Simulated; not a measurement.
**A low-energy model for CoTe2 (1T sheet): bands, U and J**

Aim: U, U′ and J for the Co t2g shell of CoTe2 (1T sheet).

Main program and level: unnamed code; non-magnetic PBEsol, then constrained RPA, plane waves, PAW.

### Step 1. The structure

The cell holds 3 atoms: 1 Co and 2 Te. Cell: a = 3.597 Å, b = 3.597 Å, c = 30.253 Å, α = 90.0°, β = 90.0°, γ = 120.0°. Vacuum lies along c.

The structure was relaxed with PBEsol. The structure was generated from a model, not taken from a measurement. The runs that relaxed it are not among those shown. The program's search for lower electronic states was switched off, so nothing shows that the state found is the lowest. Spin-orbit coupling is left out unless a step names it. The default PAW set here is soft_2. Its files were made with PBE. The Coulomb interaction is cut off across the vacuum.

### Step 2. PBEsol bands and orbital weights

This step: DFT, PBEsol, plane waves, PAW.

input.yaml

```yaml
crystal:
  lattice:
    - [2.54367978, 0.0, -2.54367978]
    - [-2.54367978, 2.54367978, 0.0]
    - [17.46662, 17.46662, 17.46662]
  atoms:
    - { symbol: Co, position: [0.0, 0.0, 0.3177617107] }
    - { symbol: Te, position: [0.3333333333, 0.6666666667, 0.3645594067] }
    - { symbol: Te, position: [0.6666666667, 0.3333333333, 0.2709640147] }
  periodic: [true, true, false]
kpoints:
  mp_grid: { grid: [6, 6, 1] }
  band_path:
    path:
      - [0.0, 0.0, 0.0]
      - [0.5, 0.0, 0.0]
      - [0.33333333, 0.33333333, 0.0]
      - [0.0, 0.0, 0.0]
    npoints: 10
hamiltonian:
  xc: pbesol
scf:
  occupations: { method: gaussian, width: 0.08 }
  n_extra_bands: 19
  max_iter: 150
  lower_state_search: "off"
output:
  eigenvalues: true
  forces: true
  stress: true
  fatbands: true
  write_density: true
  write_potential: true
  elf: true
  volumetric_format: npy
```

Run with:

```bash
$ dft run input.yaml --threads 8 --pin off --max-ram 14745MiB --backend cpu --events-out ev --progress --plain --runs-dir out
```

Numbers of over 12 decimals in the logs are rounded to 6 here.

Log:

```text
scf.n_extra_bands = 19 over 25 filled bands (N_el = 49.0): the run solves 44 bands
Engine: dft, aarch64-unknown-linux-gnu
Pseudopotentials: kind: paw
Pseudopotential: Co, paw, valence charge 17, recommended cutoff 420 eV (normal), Co.paw
Pseudopotential: Te, paw, valence charge 16, recommended cutoff 420 eV (normal), Te.paw
Functional definition: PBEsol
  exchange = pbesol_x
  correlation = pbesol_c
Crystal: 3 atoms, lattice volume = 339.043 Å³
Basis set: ecut = 420 eV, 6521 PW (Γ), exchange–correlation on 50×50×432 points (8 copies of the dense FFT grid, shifted against one another)
Bands: 44, of which v1, the nominal top of the filled ones, is band 25 counted from 1 (24 counted from 0)
Symmetry: 12 space group operations
Space group: P-3m1 (ITA 164), of the structure as read, at distance tolerance 7.0e-5 Å
k-points: 7 of 36
Non-local potential: Co, projectors of the file, l = 0: 3, l = 1: 2, l = 2: 3, l = 3: 1
Non-local potential: Te, projectors of the file, l = 0: 2, l = 1: 2, l = 2: 2, l = 3: 2
PAW form: soft (Blöchl's): semilocal exchange-correlation on the pseudo side does not see the compensation charge
PAW frozen core: Co, regenerated for the run's functional, and the local potential with it (the file was generated under x = pbe(κ = 0.804, μ = 0.219515), c = pbe(β = 0.066725))
PAW frozen core: Te, regenerated for the run's functional, and the local potential with it (the file was generated under x = pbe(κ = 0.804, μ = 0.219515), c = pbe(β = 0.066725))
PAW one-centre angular grid: Co, 590 points (default); XC on 64 Gauss nodes
PAW one-centre angular grid: Te, 590 points (default); XC on 64 Gauss nodes
Initial density: superposition of atomic densities (neutral atoms: chi_scale 0, normalization atom), corrected by the library's trained network
Initial wavefunctions: pseudopotential atomic-orbital guess
Functional: x = pbesol(κ = 0.804, μ = 0.123457), c = pbesol(β = 0.046)
SCF iter   1: F=—  HF=-18896.377374 eV  |F-HF|=—  |Δ(HF+E_count)|=         —  Δρ=5.59e-3  dr2=9.51e-2  ethr=1.77e-3  ⟨swp⟩=11.7  Hψ=2142  notcnv=0  defer=53
preconditioner: auto → LDOS  [insulator: Δε(μ)=0.302 eV  Ē_g=11.630 eV  σ=0.080 eV  W_gap=0.74  n_scr=18 (ndim 8)  ℏωp=9.2 eV  f_vac=0.771  D(μ)=2.74/eV (n_scr^D=10)  ε∞_Penn≈1.6  β→1.0]
SCF iter   2: F=—  HF=-18896.365407 eV  |F-HF|=—  |Δ(HF+E_count)|=   1.20e-2  Δρ=3.53e-3  dr2=2.01e-2  ethr=1.94e-4  ⟨swp⟩=3.9  Hψ=679  notcnv=0  defer=95
SCF iter   3: F=—  HF=-18896.368262 eV  |F-HF|=—  |Δ(HF+E_count)|=   2.85e-3  Δρ=1.86e-3  dr2=8.46e-3  ethr=4.10e-5  ⟨swp⟩=3.0  Hψ=463  notcnv=0  defer=95
SCF iter   4: F=—  HF=-18896.368301 eV  |F-HF|=—  |Δ(HF+E_count)|=   3.87e-5  Δρ=3.22e-4  dr2=6.98e-4  ethr=1.73e-5  ⟨swp⟩=3.0  Hψ=346  notcnv=0  defer=95
SCF iter   5: F=—  HF=-18896.368351 eV  |F-HF|=—  |Δ(HF+E_count)|=   5.03e-5  Δρ=1.62e-4  dr2=8.31e-5  ethr=1.42e-6  ⟨swp⟩=3.6  Hψ=421  notcnv=0  defer=95
SCF iter   6: F=—  HF=-18896.368480 eV  |F-HF|=—  |Δ(HF+E_count)|=   1.29e-4  Δρ=4.51e-5  dr2=5.83e-6  ethr=1.70e-7  ⟨swp⟩=2.4  Hψ=387  notcnv=0  defer=95
SCF iter   7: F=—  HF=-18896.368494 eV  |F-HF|=—  |Δ(HF+E_count)|=   1.37e-5  Δρ=1.20e-5  dr2=3.74e-7  ethr=1.19e-8  ⟨swp⟩=3.4  Hψ=388  notcnv=0  defer=95
SCF iter   8: F=—  HF=-18896.368495 eV  |F-HF|=—  |Δ(HF+E_count)|=   7.60e-7  Δρ=6.16e-6  dr2=1.31e-7  ethr=2.04e-10  ⟨swp⟩=32.9  Hψ=4048  notcnv=0
SCF iter   9: F=-18896.368495 eV  HF=-18896.368495 eV  |F-HF|=8.29e-9  |Δ(HF+E_count)|=   1.62e-7  Δρ=2.01e-6  dr2=2.76e-8  ethr=2.04e-10  ⟨swp⟩=19.7  Hψ=2316  notcnv=0
SCF 1 converged in 9 iterations: F = -18896.368495 eV  dr2 = 2.76e-8
  greatest PAW one-centre occupation: 1.001 electrons in one spin orbital (limit 2), on the Co atom at site 0 (counted from 0), in its partial waves of l = 1
NSCF: frozen V_eff on 31 k-points
WARN: The input density's exchange-correlation potential varies sharply where the density is thin. Do not read a vacuum level from v_tot or v_xc, or from such a field of the output density. On a cell that repeats whose density bears no net charge and no dipole along the vacuum's axis use v_es (v_loc + v_h of the components); under efield.dipole_correction with no amplitude use v_es + v_field, which holds any external [...]
SCF converged after 9 iterations
Free energy (F): -18896.368495 eV
Harris-Foulkes:  -18896.368495 eV  (|F-HF|=8.29e-9)
Internal energy: -18896.359517 eV  (E = F + TS)
E sigma→0 (E₀):  -18896.364006 eV
Entropy (-TS):   -0.008978 eV (-2.993 meV/atom)
Fermi energy:    -4.848876 eV
--- Per-component energies (eV) ---
  E_band       = -1594.971285
  E_kinetic    = 820.607544
  E_local      = -124676.252947  (includes V_loc(G=0)·N_el)
  E_nonlocal   = -155.715693
  E_hartree    = 62042.347434
  E_xc         = -405.486641
  E_vxc        = -414.185772  (∫ρ·V_xc dr)
  E_paw        = -10655.717479  (= ΣΔE_a)
  E_vpaw       = -1254.156785  (= ΣTr[D̂ρ^β])
  E_aug_tail   = -0.000340  (compensation charges beyond the density's cutoff)
  E_ewald      = 54132.920554
  E_core_change = 0.938050  (= ΣΔE_core)
  E_smearing   = -0.008978  (= −TS)
  E_closure    = 0.000000  (closes the sum)
  Σ components = -18896.368495   (vs F -18896.368495, Δ=0.00e0)
--- Forces (eV/Å), atoms counted from 1 ---
  atom   1  Co     0.00000000     0.00000000     0.00000000
  atom   2  Te    -0.00201904    -0.00201904    -0.00201904
  atom   3  Te     0.00201904     0.00201904     0.00201904
  max |Σ_I F_I| component: 0.00e0 eV/Å
--- 2D stress c σ (N/m, compression-positive) ---
        0.004187      -0.002093      -0.002093
       -0.002093       0.004187      -0.002093
       -0.002093      -0.002093       0.004187
  P = ½ c Tr σ = 0.0063 N/m
--- Band table (eV; the first three rows and the last of 7) ---
  k-point 0: bands = [... 21 lower, -5.7088, -5.6960, -3.4796, -3.4796, -1.9120 (-1.9120°), -1.9120 (-1.9120°), -0.6421 (-0.6438°), -0.3179 (-0.3270°), ... 15 higher]
  k-point 1: bands = [... 21 lower, -5.9189, -5.2558, -4.7733, -4.0457, -3.4549, -2.2162, -0.2048 (-0.2066°), 0.0565 (0.0499°), ... 15 higher]
  k-point 2: bands = [... 21 lower, -6.3055, -5.9733, -5.3095, -5.1247, -3.4392, -2.4805, -0.5121, 0.6073 (0.6072°), ... 15 higher]
  k-point 6: bands = [... 21 lower, -7.1620, -5.9724, -5.4090, -5.4090, -3.7936, -3.7936, -0.0024, 1.8988, ... 15 higher]
  ° read free of the cell's end (the report's vacuum.weakly_bound_levels)
  °? not known for the slab's own: over its row's bound_up_to_ev there, or no deeper under its free states than its continued_xc_part_ev in size
```

It took 4.2 s on 8 threads of Arm Neoverse V2, shared host; peak memory 0.92 GiB; 31 s of CPU time.

The column dr2 measures how far the density is from self-consistency, as an energy; F and HF (Harris–Foulkes) agree once it is small.

Electronic bands along the path, in eV, zero at the Fermi level:

```tsv
point	band 22	band 23	band 24	band 25	band 26	band 27	band 28	band 29
Γ	-0.86	-0.85	1.37	1.37	2.94	2.94	4.21	4.53
halfway	-1.22	-0.60	-0.29	0.26	1.09	2.47	4.88	5.28
M	-1.42	-1.27	-0.97	-0.82	1.71	2.29	4.03	5.62
halfway	-2.07	-1.06	-0.77	-0.59	1.14	1.58	4.89	6.17
K	-2.31	-1.12	-0.56	-0.56	1.06	1.06	4.85	6.75
halfway	-1.11	-0.80	-0.41	0.04	1.10	1.74	5.36	5.42
Γ	-0.86	-0.85	1.37	1.37	2.94	2.94	4.21	4.53
```

Of the projections kept (Co 3d, Te 5p), the largest for each band there; the rest of the weight can lie on other orbitals:

```tsv
point	band 22	band 23	band 24	band 25	band 26	band 27	band 28	band 29
Γ	Te 5p 0.96	Co 3d 0.82	Te 5p 0.97	Te 5p 0.97	Te 5p 0.74	Te 5p 0.74	Te 5p 0.02	-
M	Te 5p 0.96	Co 3d 0.85	Co 3d 0.99	Co 3d 0.91	Te 5p 0.51	Te 5p 0.69	Te 5p 0.21	Te 5p 0.01
K	Co 3d 0.50	Co 3d 0.95	Co 3d 0.83	Co 3d 0.83	Te 5p 0.52	Te 5p 0.52	Te 5p 0.20	Te 5p 0.03
Γ	Te 5p 0.96	Co 3d 0.82	Te 5p 0.97	Te 5p 0.97	Te 5p 0.74	Te 5p 0.74	Te 5p 0.02	-
```

ELF in the ca plane at fractional y = 0.000, with atoms of Co within 0.2 Å of it. It is the smooth field of the valence electrons, not physical close to the nuclei.

Ten even steps from '0' (0.00) to '9' (0.96), each cell a mean:
```
00000000000000000001222587222110000000000000
00000000000000000123442232134321100000000000
00000000000000012455554222455554310000000000
00000000000000135666555323555566531000000000
00000000000000135775545423445567642000000000
00000000000000124565555323555566421000000000
00000000000000001244553221245443200000000000
00000000000000000012321364223210000000000000
00000000000000000001222798312100000000000000
```
Columns run along c (16.0 Å, from fractional 0.03 to 0.56 of the cell), rows up along a (3.6 Å). Atoms in or near the plane, at fractional coordinates: Co at (0.32, 0.00).

Electrostatic potential energy in the ca plane at fractional y = 0.000, with atoms of Co within 0.2 Å of it. With pseudopotentials it is smooth inside the atoms' cores, unlike the true potential.

Ten even steps from '0' (-31 eV) to '9' (0 eV), each cell a mean:
```
99999999999999999999982000179999999999999999
99999999999999999999886211588899999999999999
99999999999999999987777777777789999999999999
99999999999999999986457888764578999999999999
99999999999999999975447888753578999999999999
99999999999999999987667888766689999999999999
99999999999999999998887645788889999999999999
99999999999999999999984000378999999999999999
99999999999999999999982000079999999999999999
```
Columns run along c (16.0 Å, from fractional 0.03 to 0.56 of the cell; values clipped at the 3rd and 97th percentile), rows up along a (3.6 Å). Atoms in or near the plane, at fractional coordinates: Co at (0.32, 0.00).

### Step 3. Constrained RPA: Co t2g + anion p, bands v9 to v1, 6×6×1 mesh, medium accuracy

Constrained RPA screens the interaction with every transition except those inside the target bands, which a later many-body model would treat itself.

This step: constrained RPA on PBEsol, plane waves, PAW.

input.yaml, the sections that differ from step 2:

```yaml
kpoints:
  mp_grid: { grid: [6, 6, 1] }
output:
  crpa:
    kmesh: [6, 6, 1]
    target_bands: [v9, v1]
    projections:
      - { species: Co, l: d, shell: 3, orbitals: [dxz, dyz, dxy] }
      - { species: Te, l: p, shell: 5 }
  local_orbitals:
    kmesh: [12, 12, 1]
    orbitals:
      - { species: Co, l: d, shell: 3, orbitals: [dxz, dyz, dxy] }
      - { species: Te, l: p, shell: 5 }
    window: { bands: [v9, v1] }
    seedname: lo
# crystal, hamiltonian, scf: as in step 2
```

Log:

```text
[...]
Crystal: 3 atoms, lattice volume = 339.043 Å³
Basis set: ecut = 420 eV, 6521 PW (Γ)
Bands: 44, of which v1, the nominal top of the filled ones, is band 25 counted from 1 (24 counted from 0)
Symmetry: 12 space group operations
[...]
k-points: 7 of 36
[...]
SCF iter   1: F=—  HF=-18896.377468 eV  |F-HF|=—  |Δ(HF+E_count)|=         —  Δρ=5.59e-3  dr2=9.51e-2  ethr=1.77e-3  ⟨swp⟩=11.7  Hψ=2142  notcnv=0  defer=53
[...]
SCF iter   9: F=-18896.368524 eV  HF=-18896.368524 eV  |F-HF|=9.62e-9  |Δ(HF+E_count)|=   1.08e-7  Δρ=1.95e-6  dr2=2.45e-8  ethr=2.04e-10  ⟨swp⟩=6.0  Hψ=945  notcnv=0
SCF 1 converged in 9 iterations: F = -18896.368524 eV  dr2 = 2.45e-8
[...]
NSCF: frozen V_eff on 22 k-points
[...]
cRPA screening: q 1/36
cRPA screening: q 2/36
cRPA screening: q 6/36 (q-point 3)
cRPA screening: q 10/36 (q-point 4)
cRPA screening: q 12/36 (q-point 8)
cRPA screening: q 14/36 (q-point 9)
cRPA screening: q 18/36 (q-point 10)
cRPA screening: q 22/36 (q-point 11)
cRPA screening: q 26/36 (q-point 12)
cRPA screening: q 28/36 (q-point 15)
cRPA screening: q 30/36 (q-point 16)
cRPA screening: q 34/36 (q-point 17)
cRPA screening: q 36/36 (q-point 22)
SCF converged after 9 iterations
Free energy (F): -18896.368524 eV
[...]
Internal energy: -18896.359545 eV  (E = F + TS)
E sigma→0 (E₀):  -18896.364035 eV
Entropy (-TS):   -0.008978 eV (-2.993 meV/atom)
Fermi energy:    -4.848871 eV
[...]
--- Band table (eV; the first three rows and the last of 7) ---
  k-point 0: bands = [... 21 lower, -5.7088, -5.6960, -3.4796, -3.4796, -1.9120, -1.9120, -0.6418, -0.3196, ... 15 higher]
  k-point 1: bands = [... 21 lower, -5.9189, -5.2558, -4.7733, -4.0457, -3.4549, -2.2162, -0.2045, 0.0554, ... 15 higher]
  k-point 2: bands = [... 21 lower, -6.3055, -5.9733, -5.3095, -5.1246, -3.4392, -2.4805, -0.5120, 0.6075, ... 15 higher]
  k-point 6: bands = [... 21 lower, -7.1620, -5.9724, -5.4090, -5.4090, -3.7936, -3.7936, -0.0024, 1.8988, ... 15 higher]
  the weakly bound empty levels are not read free of the cell's end (no_gap_told)
--- cRPA (band scheme, projected local orbitals): target bands 17..25 (1-based), 9 Wannier function(s), 6×6×1 mesh, 50 bands' worth read of 55 solved, ecut_chi 136.0 eV, v(q+G=0) probe_charge, pair densities all_electron ---
  χ-basis size per q: N_G = 1202..1258
  window electrons = 17.0000, filled by tetrahedron_uncorrected; constrained ε̄⁻¹(q = 0, 0) head = 0.467453; min gauge Gram eig = 0.2173
  Kanamori averages over each shell's own Wannier functions (sites counted from 0, functions from 1):
  Each shell's averages of U are screened by what lies outside the whole window alone: parameters of one model of all the shells.
    Site 0, 3D, 3 of 5 d orbitals (Wannier functions 1, 2, 3; wannier90's mr 2, 3, 5):
      screened: U = 3.1727 eV, U' = 2.0385 eV, J = 0.5612 eV
      screened, to within: U = 7.2e-3 eV, U' = 7.2e-3 eV, J = 1.2e-3 eV
      bare: V = 21.7601 eV, V' = 20.1826 eV, J = 0.7821 eV
    Site 1, 5P, 3 of 3 p orbitals (Wannier functions 4, 5, 6; wannier90's mr 1, 2, 3):
      screened: U = 2.3503 eV, U' = 1.6312 eV, J = 0.2006 eV
      screened, to within: U = 4.6e-3 eV, U' = 4.6e-3 eV, J = 6.0e-4 eV
      bare: V = 9.4353 eV, V' = 7.4264 eV, J = 0.3701 eV
    Site 2, 5P, 3 of 3 p orbitals (Wannier functions 7, 8, 9; wannier90's mr 1, 2, 3):
      screened: U = 2.3503 eV, U' = 1.6312 eV, J = 0.2006 eV
      screened, to within: U = 4.6e-3 eV, U' = 4.6e-3 eV, J = 6.0e-4 eV
      bare: V = 9.4353 eV, V' = 7.4264 eV, J = 0.3701 eV
  Hermiticity witness max|P − P†| over intra, direct and exchange elements: 1.15e-14 eV (screened), 1.10e-16 eV (bare)
  Reality witness max|Im| over intra, direct and exchange elements: 3.57e-12 eV (screened), 9.61e-12 eV (bare)
```

The job ended after 6.8 min (8 threads; peak memory 3.1 GiB).

This step gave:

| Quantity | Value |
| --- | --- |
| U | 3.173 eV |
| U prime (inter-orbital) | 2.038 eV |
| J | 0.5612 eV |
| bare V | 21.76 eV |
| bare J | 0.7821 eV |
| stated bound on U | 0.007159 eV |
| U over bare V | 0.1458 |
| electrons in the window | 17.00 |
| head of the constrained inverse dielectric matrix | 0.4675 |
| least eigenvalue of the projection's overlap | 0.2173 |
| target functions | 9 |
| bands in the sums | 50 |
| r.m.s. miss of the model bands | 0.004699 eV |
| width of the target bands | 7.388 eV |
| weight of the projected orbitals in the window | 0.9428 |

On the Co t2g shell, screening brings the on-site interaction from 21.8 eV down to U = 3.17 eV.

Kanamori averages over each shell's functions. Crpa shells, by row:

```tsv
site	element	shell	orbitals	U (eV)	U' (eV)	J (eV)	bare V (eV)	bare V' (eV)	bare J (eV)	bound on U (eV)
1	Co	3D	3	3.173	2.038	0.5612	21.76	20.18	0.7821	0.007159
2	Te	5P	3	2.35	1.631	0.2006	9.435	7.426	0.3701	0.00451
3	Te	5P	3	2.35	1.631	0.2006	9.435	7.426	0.3701	0.00451
```

Projected local orbitals of the target window. Electronic bands along the path, in eV, zero at the Fermi level; # counts the bands kept:

```tsv
point	#6	#7	#8	#9
Γ	-0.86	-0.85	1.37	1.37
halfway	-1.22	-0.60	-0.29	0.26
M	-1.42	-1.27	-0.97	-0.82
halfway	-2.07	-1.06	-0.77	-0.59
K	-2.31	-1.12	-0.56	-0.56
halfway	-1.11	-0.80	-0.41	0.04
Γ	-0.86	-0.85	1.37	1.37
```

The same for Kohn-Sham, solved directly:

```tsv
point	#6	#7	#8	#9
Γ	-0.86	-0.85	1.37	1.37
M	-1.42	-1.27	-0.97	-0.82
K	-2.31	-1.12	-0.56	-0.56
Γ	-0.86	-0.85	1.37	1.37
```

The first set of electronic bands as a text plot (rows in eV):

```
    1.2 |*****                                               ****
    0.9 |     **                                           **
    0.6 |   **  **                                       ****
    0.3 |     **  **                                  ***
    0.0 |       **  **                            ****   **
   -0.3 |     **********                     *****  *******
   -0.6 |   **    **  ******   ****************   **       *****
   -0.9 |*******    **    ************     ***********   ********
   -1.2 |***    ***************       *****       *******       *
   -1.6 | *********************                ***         *****
   -1.9 |     **        ***********          **       *****
   -2.2 |       **              *************       **
   -2.5 |                          ***     ****   **  ***
   -2.8 |***************************           ***  *************
   -3.1 |   **    **    **      *** ***********   ****     **
   -3.4 |     **    ****           *           *****     **
   -3.7 |       **                  *                 ***
   -4.0 |         ****               *       **     **
   -4.3 |       ****  **              **   **     *******
   -4.6 |   ****    **  ****    ********************     ****
   -4.9 |***                ****             **              ****
   -5.2 |             **              *******
   -5.6 |               **          **
   -5.9 |                 **********
         Γ                   M           K                      Γ
```

Onsite levels, by row:

```tsv
orbital	level less Fermi level (eV)
Co1 dxz	-1.262
Co1 dyz	-1.262
Co1 dxy	-1.262
Te2 pz	-2.741
Te2 px	-2.741
Te2 py	-2.741
Te3 pz	-2.741
Te3 px	-2.741
Te3 py	-2.741
```

Largest distinct elements between sites. Hoppings, by row:

```tsv
from	to	cell	distance (Å)	t (eV)
Te3 px	Te2 px	1 -1 0	5.027	0.662
Co1 dyz	Te3 pz	-1 -1 0	2.514	0.5124
Te3 py	Te2 py	0 0 0	3.512	0.4409
Te3 pz	Te3 py	1 1 0	3.597	-0.394
Te2 py	Te2 py	0 1 0	3.597	0.3747
Te3 px	Te2 py	1 0 0	3.512	0.2881
Te3 px	Te3 pz	1 0 0	3.597	-0.2194
Co1 dyz	Co1 dyz	1 1 0	3.597	-0.1458
Te3 px	Te2 px	1 -2 0	8.006	0.1156
Te3 py	Co1 dyz	2 2 0	5.674	-0.1133
Te2 py	Te2 px	-1 0 0	3.597	-0.0886
Te2 pz	Te3 px	1 2 0	6.182	-0.0705
```

(Part 1 of 2 ends here.)

[Paths, hosts, dates, memory and timing lines, banners, echoed tables and standing remarks are left out of the program output.]

[Logs are printed without paths, hosts, clocks, repeated set-up lines and the standing remarks that a program may print on its own settings, such as how far it seeks lower states.]

[Runs of the session that timed out or met a known fault of the program may be left out.]

[Hosts, paths, dates, database ids (printed as entryN), source tags and the programs' standing remarks are cut or masked in the printed files.]
